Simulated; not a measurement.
## LiHgBr3 (built on the sites of a database entry of CsHgF3): phonons up a ladder of methods

Aim: how much do the phonons of LiHgBr3 (built on the sites of a database entry of CsHgF3) hang on the functional and the potentials, and what does each cost?

Program: an electronic-structure code. Level of theory: DFT PBEsol, scalar-relativistic, plane waves, PAW, in the first sound run; inputs show where later runs differ. Results are calculated unless marked as measured.

The structure was built from a prototype and need not be the compound's stable phase.

## (1) The starting structure

Symmetry: Pm-3m, No. 221, cubic system. The conventional cell has a = 3.899 Å, b = 3.899 Å, c = 3.899 Å, α = 90.00°, β = 90.00°, γ = 90.00°. Li has 12 Br at 2.76 Å nearest. Nearest to Hg lie 6 Br at 1.95 Å. Br has 2 Hg at 1.95 Å and 8 Br at 2.76 Å and 4 Li at 2.76 Å nearest. Farther neighbours and most contacts between anions are not listed.

## (2) Coarse relaxation

A rough relaxation comes first, because large forces or stress need no tight tolerances yet.

The input, input.yaml:

```yaml
crystal:
  lattice:
    - [3.89881, 0.0, 0.0]
    - [0.0, 3.89881, 0.0]
    - [0.0, 0.0, 3.89881]
  atoms:
    - { symbol: Li, position: [0.0, 0.0, 0.0] }
    - { symbol: Hg, position: [0.5, 0.5, 0.5] }
    - { symbol: Br, position: [0.0, 0.5, 0.5] }
    - { symbol: Br, position: [0.5, 0.0, 0.5] }
    - { symbol: Br, position: [0.5, 0.5, 0.0] }
kpoints:
  mp_grid: { grid: [6, 6, 6] }
hamiltonian:
  xc: pbesol
scf:
  occupations: { method: gaussian, width: 0.1 }
output:
  forces: true
  stress: true
  eigenvalues: true
relax:
  adjacent_minimum: "off"
  f_tol: 0.05
  max_steps: 80
  cell: { stress_tol: 0.5 }
```

On the command line:

```console
$ dft run input.yaml --threads 8 --pin off --max-ram 14336MiB --backend cpu --events-out ev --progress --plain --runs-dir out
```

Numbers of over 12 decimals in the logs are rounded to 6 here.

Log:

```text
The last accepted step is kept in <dir> (removed where the run ends without a failure and the disk answers)
Engine: dft, aarch64-unknown-linux-gnu
Pseudopotentials: kind: paw
Pseudopotential: Li, paw, valence charge 3, recommended cutoff 420 eV (normal), Li.paw
Pseudopotential: Hg, paw, valence charge 20, recommended cutoff 420 eV (normal), Hg.paw
[...]
F+E_penalty+E_count = -22083.31395239 eV   max|allowed force component| = 2.294e-29 eV/Å   (the final SCF, on the basis selected at the relaxed cell)
  cell:  # Å, volume = 162.4775 Å³
    - [5.456712, 0, 0]
    - [0, 5.456712, 0]
    - [0, 0, 5.456712]
  atoms:
    - { symbol: Li, position: [0, 0, 0] }
    - { symbol: Hg, position: [0.5, 0.5, 0.5] }
    - { symbol: Br, position: [0, 0.5, 0.5] }
    - { symbol: Br, position: [0.5, 0, 0.5] }
    - { symbol: Br, position: [0.5, 0.5, 0] }
[key lines of the parts left out:]
SCF converged after 7 iterations
Free energy (F): -22083.313952 eV
Fermi energy:    3.078924 eV
P = ⅓ Tr σ = 0.0691 GPa (0.691 kbar)
```

The job ended after 13 s (8 threads of Arm Neoverse N1, shared host; peak memory 0.6 GiB).

Step by step:

```csv
step,energy less that of the first step (eV),largest force component (eV/Å),pressure (GPa),volume (Å³)
1,0.0000,0.0000,304.99,59.26
2,-13.9354,0.0000,194.41,68.36
3,-23.5387,0.0000,120.87,78.34
4,-30.0220,0.0000,73.09,89.26
5,-34.1847,0.0000,39.18,101.45
6,-36.3170,0.0000,15.17,114.37
7,-36.7977,0.0000,0.80,124.35
8,-36.7991,0.0000,0.00,124.96
9*,-38.4501,0.0000,14.82,124.96
10,-39.2574,0.0000,7.90,136.65
11,-39.7294,0.0000,2.32,152.34
12,-39.7927,0.0000,0.51,159.95
13,-39.7960,0.0000,0.00,162.48
14*,-39.8037,0.0000,0.07,162.48
```

Relaxation steps marked * repeat the geometry before them on a plane-wave basis chosen anew for their cell, so energy and pressure can jump there.

Forces are held to the 48 operations that the run works with; a distortion that breaks them can't arise in this run.

```csv
cell as run,before,after,change
a (Å),3.899,5.457,+40.0 %
b (Å),3.899,5.457,+40.0 %
c (Å),3.899,5.457,+40.0 %
volume (Å³/atom),11.85,32.50,+174.2 %
```

The relaxed structure:

```xyz
5
Lattice="5.4567 0.0000 0.0000 0.0000 5.4567 0.0000 0.0000 0.0000 5.4567" Properties=species:S:1:pos:R:3 pbc="T T T"
Li    0.0000    0.0000    0.0000
Hg    2.7284    2.7284    2.7284
Br    0.0000    2.7284    2.7284
Br    2.7284    0.0000    2.7284
Br    2.7284    2.7284    0.0000
```

This step gave:

- pressure: 0.06915 GPa
- volume per atom: 32.50 Å³
- gap on the k-mesh: 0 eV

In this step the volume went from 11.85 to 32.50 Å³/atom.

## (3) Bringing the structure to rest

The cell and atoms are relaxed, since residual forces and stress would shift the frequencies.

input.yaml, the sections that differ from step 2:

```yaml
crystal:
  lattice:
    - [5.4567124284, 0.0, 0.0]
    - [0.0, 5.4567124284, 0.0]
    - [0.0, 0.0, 5.4567124284]
  atoms:
    - { symbol: Li, position: [0.0, 0.0, 0.0] }
    - { symbol: Hg, position: [0.5, 0.5, 0.5] }
    - { symbol: Br, position: [0.0, 0.5, 0.5] }
    - { symbol: Br, position: [0.5, 0.0, 0.5] }
    - { symbol: Br, position: [0.5, 0.5, 0.0] }
kpoints:
  mp_grid: { grid: [8, 8, 8] }
relax:
  adjacent_minimum: "off"
  f_tol: 0.005
  max_steps: 80
  cell: { stress_tol: 0.05 }
# hamiltonian, scf, output: as in step 2
```

Log:

```text
[...]
Crystal: 5 atoms, lattice volume = 162.477 Å³
Basis set: ecut = 420 eV, 3191 PW (Γ), exchange–correlation on 80×80×80 points (8 copies of the dense FFT grid, shifted against one another)
Bands: 27, of which v1, the nominal top of the filled ones, is band 22 counted from 1 (21 counted from 0)
Symmetry: 48 space group operations
[...]
k-points: 35 of 512
[...]
--- Relaxed structure (1 steps of the walk, 1 accepted, 1 SCFs on fresh bases) ---
[...]
cell:  # Å, volume = 162.4775 Å³
    - [5.4567124284, 0.0, 0.0]
    - [0.0, 5.4567124284, 0.0]
    - [0.0, 0.0, 5.4567124284]
  atoms:
    - { symbol: Li, position: [0.0, 0.0, 0.0] }
    - { symbol: Hg, position: [0.5, 0.5, 0.5] }
    - { symbol: Br, position: [0.0, 0.5, 0.5] }
    - { symbol: Br, position: [0.5, 0.0, 0.5] }
    - { symbol: Br, position: [0.5, 0.5, 0.0] }
[key lines of the parts left out:]
SCF converged after 5 iterations
Free energy (F): -22083.319024 eV
Fermi energy:    2.967062 eV
P = ⅓ Tr σ = 0.0424 GPa (0.424 kbar)
```

The job ended after 5.2 s (8 threads; peak memory 0.63 GiB).

Little changed from the start: no atom moved by 0.005 Å and no cell edge by 0.1 %.

Numbers from this step:

- pressure: 0.04236 GPa

In this step the volume went from 32.50 to 32.50 Å³/atom.

## (4) Tight relaxation

Phonons need a cell at rest on their own settings, so the relaxation is repeated with tight tolerances on forces and stress on the k mesh and occupations of the first response run.

input.yaml, as its differences from that of step 3:

```diff
@@ -16,3 +16,3 @@
 scf:
-  occupations: { method: gaussian, width: 0.1 }
+  occupations: { method: methfessel_paxton, width: 0.2 }
 output:
@@ -23,4 +23,4 @@
   adjacent_minimum: "off"
-  f_tol: 0.005
-  max_steps: 80
-  cell: { stress_tol: 0.05 }
+  f_tol: 0.001
+  max_steps: 60
+  cell: { stress_tol: 0.01 }
```

Log:

```text
[...]
Crystal: 5 atoms, lattice volume = 162.477 Å³
Basis set: ecut = 420 eV, 3191 PW (Γ), exchange–correlation on 80×80×80 points (8 copies of the dense FFT grid, shifted against one another)
Bands: 27, of which v1, the nominal top of the filled ones, is band 22 counted from 1 (21 counted from 0)
Symmetry: 48 space group operations
[...]
k-points: 35 of 512
[...]
--- Relaxed structure (2 steps of the walk, 2 accepted, 1 SCFs on fresh bases) ---
[...]
cell:  # Å, volume = 162.6751 Å³
    - [5.458924, 0, 0]
    - [0, 5.458924, 0.0]
    - [0, 0.0, 5.458924]
  atoms:
    - { symbol: Li, position: [0, 0, 0] }
    - { symbol: Hg, position: [0.500000, 0.500000, 0.500000] }
    - { symbol: Br, position: [0, 0.500000, 0.500000] }
    - { symbol: Br, position: [0.500000, 0, 0.500000] }
    - { symbol: Br, position: [0.500000, 0.500000, 0.0] }
[key lines of the parts left out:]
SCF converged after 8 iterations
Free energy (F): -22083.316260 eV
Fermi energy:    2.931900 eV
P = ⅓ Tr σ = 0.0025 GPa (0.025 kbar)
```

Run time: 7.4 s. Hardware: 8 threads; peak memory 0.64 GiB.

Little changed from the start: no atom moved by 0.005 Å and no cell edge by 0.1 %.

Numbers from this step:

* pressure: 0.002543 GPa
* volume per atom: 32.54 Å³

The forces vanish by symmetry and the pressure is 0.003 GPa, within the tolerances set. The cell now holds 32.54 Å³/atom.

## (5) Phonons at this level, cutoff 420 eV, level PBEsol, PAW

Phonons at the base level, against which the other rungs are read.

input.yaml, the sections that differ from step 4:

```yaml
crystal:
  lattice:
    - [5.4589240299, 0.0, 0.0]
    - [0.0, 5.4589240299, 0.0]
    - [0.0, 0.0, 5.4589240299]
  atoms:
    - { symbol: Li, position: [0.0, 0.0, 0.0] }
    - { symbol: Hg, position: [0.5, 0.5, 0.5] }
    - { symbol: Br, position: [0.0, 0.5, 0.5] }
    - { symbol: Br, position: [0.5, 0.0, 0.5] }
    - { symbol: Br, position: [0.5, 0.5, 0.0] }
output:
  eigenvalues: true
phonons:
  method: dfpt
# kpoints, hamiltonian, scf: as in step 4
# relax: removed
```

Log:

```text
zone centre: on kpoints.mp_grid the ground state, and the responses unless they are solved on pairs of k-points, stand on 125 of the mesh's 512 k-points, reduced under 8 symmetry operations, with k and −k counted as one. Each operation leaves every solved displacement unchanged or reverses it
[...]
Crystal: 5 atoms, lattice volume = 162.675 Å³
Basis set: ecut = 420 eV, 3191 PW (Γ), exchange–correlation on 80×80×80 points (8 copies of the dense FFT grid, shifted against one another)
Bands: 27, of which v1, the nominal top of the filled ones, is band 22 counted from 1 (21 counted from 0)
Symmetry: 48 space group operations
k-points: 125 of 512 (irreducible under 8 space group operations)
[...]
SCF iter   1: F=—  HF=-22083.316456 eV  |F-HF|=—  |Δ(HF+E_count)|=         —  Δρ=2.24e-3  dr2=1.10e-2  ethr=1.77e-3  ⟨swp⟩=6.6  Hψ=15764  notcnv=0
[...]
SCF iter  10: F=-22083.316260 eV  HF=-22083.316260 eV  |F-HF|=1.46e-11  |Δ(HF+E_count)|=  1.78e-10  S|Δr|=    0.00e0  Δρ=4.12e-8  dr2=4.47e-12  ethr=1.00e-12  ⟨swp⟩=9.2  Hψ=19232  notcnv=0
SCF 1 converged in 10 iterations: F = -22083.316260 eV  dr2 = 4.47e-12
[...]
DFPT response loops at Γ: preconditioner auto → none (partly filled bands, converged f_vac=0.197); β = 0.50; Broyden in place of MSR1
SCF converged after 10 iterations
[...]
Free energy (F): -22083.316260 eV
[...]
Internal energy: -22083.318488 eV  (E = F + TS)
E sigma→0 (E₀):  -22083.316817 eV
Entropy (-TS):   0.002229 eV (0.446 meV/atom)
Fermi energy:    2.931899 eV
[...]
--- Band table (eV; the first three rows and the last of 125) ---
  k-point 0: bands = [... 18 lower, 1.4986, 1.5721, 1.6394, 1.6394, 1.6394, 5.3267, 9.3250, 9.3250, ... 1 higher]
  k-point 1: bands = [... 18 lower, 1.4918, 1.4918, 1.6275, 1.6275, 2.3995, 5.4782, 8.8949, 9.4783, ... 1 higher]
  k-point 2: bands = [... 18 lower, 1.4623, 1.4623, 1.6094, 1.6094, 3.5288, 5.8838, 8.3003, 9.1574, ... 1 higher]
  k-point 124: bands = [... 18 lower, 2.1996, 2.1996, 3.0557, 3.0557, 6.0625, 7.6862, 7.6862, 7.6862, ... 1 higher]
--- Phonons (Γ-DFPT): 4 representative perturbations + reference, on 125 of 512 k-points (Σ response iterations 12) ---
  k mesh reduced under 8 symmetry operations, with k and −k counted as one. Each operation leaves every solved displacement unchanged or reverses it
  ASR residual: 2.276e-5 → 0.000e0 eV/Å²; symmetrization residual: 1.550e-6 eV/Å²
  ASR residual per site (eV/Å²): 1.93e-5 1.79e-6 2.28e-5 2.28e-5 2.28e-5
  Γ frequencies (cm⁻¹): -170.35 -170.35 -170.35 -31.33 -31.33 -31.33 0.00 0.00 0.00 39.65 39.65 39.65 168.86 168.86 168.86
  non-analytic LO–TO correction: not included (Born effective charges unavailable; polar crystals: no LO–TO splitting at Γ)
```

Elapsed: 60 s, on 8 threads; peak memory 1.9 GiB.

Numbers from this step:

* sum-rule residual before enforcement: 2.28e-5 eV/Å²
* point group: m-3m
* highest optical mode at the zone centre (no LO-TO term): 168.9 cm⁻¹
* lowest optical zone-centre mode: -170.3 cm⁻¹

Patterns of degenerate modes are one choice out of their space. The modes at Γ (shares of kinetic energy by element, %) (negative means imaginary):

```csv
mode,frequency (cm⁻¹),symmetry,Li %,Hg %,Br %
1,-170.3,T1u,94,0,5
2,-170.3,T1u,94,0,5
3,-170.3,T1u,94,0,5
4,-31.3,T2u,0,0,100
5,-31.3,T2u,0,0,100
6,-31.3,T2u,0,0,100
7,0.0,acoustic,2,45,54
8,0.0,acoustic,2,45,54
9,0.0,acoustic,2,45,54
10,39.6,T1u,4,39,57
11,39.6,T1u,4,39,57
12,39.6,T1u,4,39,57
13,168.9,T1u,0,16,84
14,168.9,T1u,0,16,84
15,168.9,T1u,0,16,84
```

Displacements in mode 1 (-170.3 cm⁻¹), the largest set to 1:
```
Li1  0.00  0.14  1.00
Hg2  0.00  0.00  0.01
Br3  0.00 -0.01 -0.05
Br4  0.00  0.00 -0.05
Br5  0.00 -0.01  0.00
```

Displacements in mode 4 (-31.3 cm⁻¹), the largest set to 1:
```
Li1  0.00  0.00  0.00
Hg2  0.00  0.00  0.00
Br3  0.00  0.13  0.38
Br4 -1.00  0.00 -0.38
Br5  1.00 -0.13  0.00
```

Acoustic zeros apart, the lowest mode solved is imaginary, 170.3i cm⁻¹, so the energy falls along it.

## (6) Relaxation at the next level, cutoff 420 eV, level LDA, PAW

LDA is the simplest rung. It overbinds, so a smaller cell is to be expected. The cell is relaxed at this level first, starting from the base cell; the level goes from PBEsol, PAW to LDA, PAW.

This step: DFT LDA, scalar-relativistic, plane waves, PAW.

input.yaml, as its differences from that of step 5:

```diff
@@ -14,3 +14,3 @@
 hamiltonian:
-  xc: pbesol
+  xc: lda
 scf:
@@ -18,4 +18,9 @@
 output:
+  forces: true
+  stress: true
   eigenvalues: true
-phonons:
-  method: dfpt
+relax:
+  adjacent_minimum: "off"
+  f_tol: 0.001
+  max_steps: 60
+  cell: { stress_tol: 0.01 }
```

Log:

```text
[...]
Crystal: 5 atoms, lattice volume = 162.675 Å³
Basis set: ecut = 420 eV, 3191 PW (Γ)
Bands: 27, of which v1, the nominal top of the filled ones, is band 22 counted from 1 (21 counted from 0)
Symmetry: 48 space group operations
[...]
k-points: 35 of 512
[...]
--- Relaxed structure (3 steps of the walk, 3 accepted, 1 SCFs on fresh bases) ---
[...]
cell:  # Å, volume = 156.4218 Å³
    - [5.388060, 0, 0]
    - [0, 5.388060, 0.0]
    - [0, 0.0, 5.388060]
  atoms:
    - { symbol: Li, position: [0, 0, 0] }
    - { symbol: Hg, position: [0.5, 0.5, 0.5] }
    - { symbol: Br, position: [0, 0.5, 0.5] }
    - { symbol: Br, position: [0.5, 0, 0.5] }
    - { symbol: Br, position: [0.5, 0.5, 0] }
[key lines of the parts left out:]
SCF converged after 6 iterations
Free energy (F): -21808.382846 eV
Fermi energy:    3.193553 eV
P = ⅓ Tr σ = 0.0051 GPa (0.051 kbar)
```

Elapsed: 9.3 s, on 8 threads; peak memory 0.61 GiB.

Relaxation path:

```csv
step,energy less that of the first step (eV),largest force component (eV/Å),pressure (GPa),volume (Å³)
1,0.0000,0.0000,-1.19,162.68
2,-0.0250,0.0000,-0.04,156.61
3,-0.0251,0.0000,0.00,156.42
4*,-0.0242,0.0000,0.01,156.42
```

Relaxation steps marked * repeat the geometry before them on a plane-wave basis chosen anew for their cell, so energy and pressure can jump there.

The run keeps the 48 symmetry operations that it works with, so distortions that break them were not tested.

```csv
"conventional cell, symmetrised",before,after,change
a (Å),5.459,5.388,-1.3 %
b (Å),5.459,5.388,-1.3 %
c (Å),5.459,5.388,-1.3 %
volume (Å³/atom),32.54,31.28,-3.8 %
```

This step gave:

```yaml
pressure: 0.005148 GPa
volume_per_atom: 31.28 Å³
```

The volume is 31.28 Å³/atom, -3.8 % against the base level.

The cell shrank by 3.8 % in volume.

## (7) Phonons at this level, cutoff 420 eV, level LDA, PAW

Phonons at this level's own cell.

input.yaml, the sections that differ from step 6:

```yaml
crystal:
  lattice:
    - [5.3880603024, 0.0, 0.0]
    - [0.0, 5.3880603024, 0.0]
    - [0.0, 0.0, 5.3880603024]
  atoms:
    - { symbol: Li, position: [0.0, 0.0, 0.0] }
    - { symbol: Hg, position: [0.5, 0.5, 0.5] }
    - { symbol: Br, position: [0.0, 0.5, 0.5] }
    - { symbol: Br, position: [0.5, 0.0, 0.5] }
    - { symbol: Br, position: [0.5, 0.5, 0.0] }
output:
  eigenvalues: true
phonons:
  method: dfpt
# kpoints, hamiltonian, scf: as in step 6
# relax: removed
```

Log:

```text
[...]
Crystal: 5 atoms, lattice volume = 156.422 Å³
Basis set: ecut = 420 eV, 3071 PW (Γ), exchange–correlation on 80×80×80 points (8 copies of the dense FFT grid, shifted against one another)
Bands: 27, of which v1, the nominal top of the filled ones, is band 22 counted from 1 (21 counted from 0)
Symmetry: 48 space group operations
k-points: 125 of 512 (irreducible under 8 space group operations)
[...]
k-point 1: bands = [... 18 lower, 1.6248, 1.6248, 1.7671, 1.7671, 2.5683, 5.5178, 8.9599, 9.5363, ... 1 higher]
  k-point 2: bands = [... 18 lower, 1.5958, 1.5958, 1.7489, 1.7489, 3.7410, 5.9501, 8.3811, 9.2678, ... 1 higher]
  k-point 124: bands = [... 18 lower, 2.3902, 2.3902, 3.3518, 3.3518, 6.1081, 7.8292, 7.8292, 7.8292, ... 1 higher]
[...]
ASR residual: 2.309e-5 → 0.000e0 eV/Å²; symmetrization residual: 1.041e-6 eV/Å²
  ASR residual per site (eV/Å²): 1.16e-7 2.31e-5 1.79e-5 1.79e-5 1.79e-5
[...]
[key lines of the parts left out:]
SCF converged after 10 iterations
Free energy (F): -21808.382845 eV
Fermi energy:    3.193552 eV
```

Run time: 57 s. Hardware: 8 threads; peak memory 1.8 GiB; 7 min of CPU time.

The highest optical mode at the zone centre (no LO-TO term) is 182.2 cm⁻¹, +13.3 cm⁻¹ against the base run, at a volume -3.8 % from the base. Acoustic zeros apart, the lowest mode solved is imaginary, 173.2i cm⁻¹, so the energy falls along it.

## (8) Relaxation at the next level, cutoff 420 eV, level PBE, PAW

PBE is the common GGA; it tends to give cells a little large. The cell is relaxed at this level first, starting from the base cell; the level goes from PBEsol, PAW to PBE, PAW.

This step: DFT PBE, scalar-relativistic, plane waves, PAW.

The input, input.yaml:

```yaml
crystal:
  lattice:
    - [5.4589240299, 0.0, 0.0]
    - [0.0, 5.4589240299, 0.0]
    - [0.0, 0.0, 5.4589240299]
  atoms:
    - { symbol: Li, position: [0.0, 0.0, 0.0] }
    - { symbol: Hg, position: [0.5, 0.5, 0.5] }
    - { symbol: Br, position: [0.0, 0.5, 0.5] }
    - { symbol: Br, position: [0.5, 0.0, 0.5] }
    - { symbol: Br, position: [0.5, 0.5, 0.0] }
kpoints:
  mp_grid: { grid: [8, 8, 8] }
hamiltonian:
  xc: pbe
scf:
  occupations: { method: methfessel_paxton, width: 0.2 }
output:
  forces: true
  stress: true
  eigenvalues: true
  write_density: true
  write_potential: true
  elf: true
  volumetric_format: npy
relax:
  adjacent_minimum: "off"
  f_tol: 0.001
  max_steps: 60
  cell: { stress_tol: 0.01 }
```

Log:

```text
[...]
Crystal: 5 atoms, lattice volume = 162.675 Å³
Basis set: ecut = 420 eV, 3191 PW (Γ), exchange–correlation on 80×80×80 points (8 copies of the dense FFT grid, shifted against one another)
Bands: 27, of which v1, the nominal top of the filled ones, is band 22 counted from 1 (21 counted from 0)
Symmetry: 48 space group operations
[...]
k-points: 35 of 512
[...]
--- Relaxed structure (4 steps of the walk, 4 accepted, 1 SCFs on fresh bases) ---
[...]
cell:  # Å, volume = 173.1883 Å³
    - [5.574076, 0, 0]
    - [0, 5.574076, 0]
    - [0, 0, 5.574076]
  atoms:
    - { symbol: Li, position: [0, 0, 0] }
    - { symbol: Hg, position: [0.5, 0.5, 0.5] }
    - { symbol: Br, position: [0, 0.5, 0.5] }
    - { symbol: Br, position: [0.5, 0, 0.5] }
    - { symbol: Br, position: [0.5, 0.5, 0] }
[key lines of the parts left out:]
SCF converged after 9 iterations
Free energy (F): -22370.533762 eV
Fermi energy:    2.340199 eV
P = ⅓ Tr σ = -0.0053 GPa (-0.053 kbar)
```

Wall time 13 s (8 threads); peak memory 0.67 GiB.

Step by step:

```csv
step,energy less that of the first step (eV),largest force component (eV/Å),pressure (GPa),volume (Å³)
1,0.0000,0.0000,1.78,162.68
2,-0.0532,0.0000,0.17,171.98
3,-0.0537,0.0000,0.02,173.04
4,-0.0537,0.0000,0.00,173.19
5*,-0.0545,0.0000,-0.01,173.19
```

Relaxation steps marked * repeat the geometry before them on a plane-wave basis chosen anew for their cell, so energy and pressure can jump there.

The run keeps the 48 symmetry operations that it works with, so distortions that break them were not tested.

```csv
"conventional cell, symmetrised",before,after,change
a (Å),5.459,5.574,+2.1 %
b (Å),5.459,5.574,+2.1 %
c (Å),5.459,5.574,+2.1 %
volume (Å³/atom),32.54,34.64,+6.5 %
```

Final coordinates:

```cif
data_structure
_symmetry_space_group_name_H-M 'P 1'
_symmetry_Int_Tables_number 1
_cell_length_a 5.5741
_cell_length_b 5.5741
_cell_length_c 5.5741
_cell_angle_alpha 90.000
_cell_angle_beta 90.000
_cell_angle_gamma 90.000
_cell_volume 173.19
loop_
_atom_site_label
_atom_site_type_symbol
_atom_site_fract_x
_atom_site_fract_y
_atom_site_fract_z
_atom_site_occupancy
Li1 Li 0.00000 0.00000 0.00000 1
Hg2 Hg 0.50000 0.50000 0.50000 1
Br3 Br 0.00000 0.50000 0.50000 1
Br4 Br 0.50000 0.00000 0.50000 1
Br5 Br 0.50000 0.50000 0.00000 1
```

The volume is 34.64 Å³/atom, +6.5 % against the base level.

The cell grew by 6.5 % in volume.

[end of part 1 of 2]

[Logs are printed without paths, hosts, clocks, repeated set-up lines and the standing remarks that a program may print on its own settings, such as how far it seeks lower states.]

[Hosts, paths, dates, database ids (printed as entryN), source tags and the programs' standing remarks are cut or masked in the printed files.]
